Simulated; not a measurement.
Records of electronic-structure calculations.

**Localised basis functions on CdSe(11-20)/C(110) interface (60 atoms)**

The cell holds 60 atoms: 6 Cd, 6 Se and 48 C. Cell: a = 7.010 Å, b = 7.448 Å, c = 12.063 Å, α = 90.0°, β = 90.0°, γ = 90.0°. It derives from CdSe and C. wurtzite CdSe(11-20), 3 repeat layers, 1 surface cells, strained +0.00 and -0.00 %; diamond-structure C(110), 4 layers, 6 cells, -1.74 and -1.57 %; outer planes 1.94 A apart and 1.99 A at the second interface of the periodic stack; not relaxed, displaced by a Gaussian of 0.02 A. Regions: CdSe, 12 atoms (6 Cd and 6 Se); C, 48 atoms (48 C). The structure's axis is c.

| Property | Result |
| --- | --- |
| method | Kohn-Sham DFT, PBE, PAW (set soft_2, large core), plane waves (and 3 further levels or steps) |
| program | unnamed code |
| settings of one run | cutoff 420 eV, 2×2×1 k-mesh, Gaussian occupations, smearing width 0.05 eV, threads 4, repeats 1×1×1, PAW set soft 2 |
| cost | 11 runs, 32 min in all on 4 threads of Arm Neoverse N1, shared host (the runs of this entry) |
| notes | The program’s warnings: datasets by core. 7 levels are partly filled, by over 2 % (on the run’s k-points): no clear gap opens at this level. Levels of broken or missing bonds inside a gap of the host would look the same. The geometry was built by rule, was displaced at random and isn’t relaxed at this level: its force components are 1.5 eV/Å r.m.s. The host structure and its lattice constant were typed by rule, without a check against the phase diagram. |
| free energy per atom | -1283.2289 eV/atom |
| density | 4.548 g/cm³ |
| pressure | 4.602 GPa |
| r.m.s. force component | 1.492 eV/Å |
| wall time of the 10 DFT runs | 32 min |

Against plane waves at 750 eV, the forces differ by 2.1 meV/Å (0.14 %) with support functions medium, and by 0.20 meV/Å in the closest run (support functions high). At 60 atoms the fastest of the runs at a preset level, support functions low, takes 1.3 times the time of plane waves, in 15 SCF cycles against 16.

[Hosts, paths, dates, database ids (printed as entryN), source tags and the programs' standing remarks are cut or masked in the printed files.]
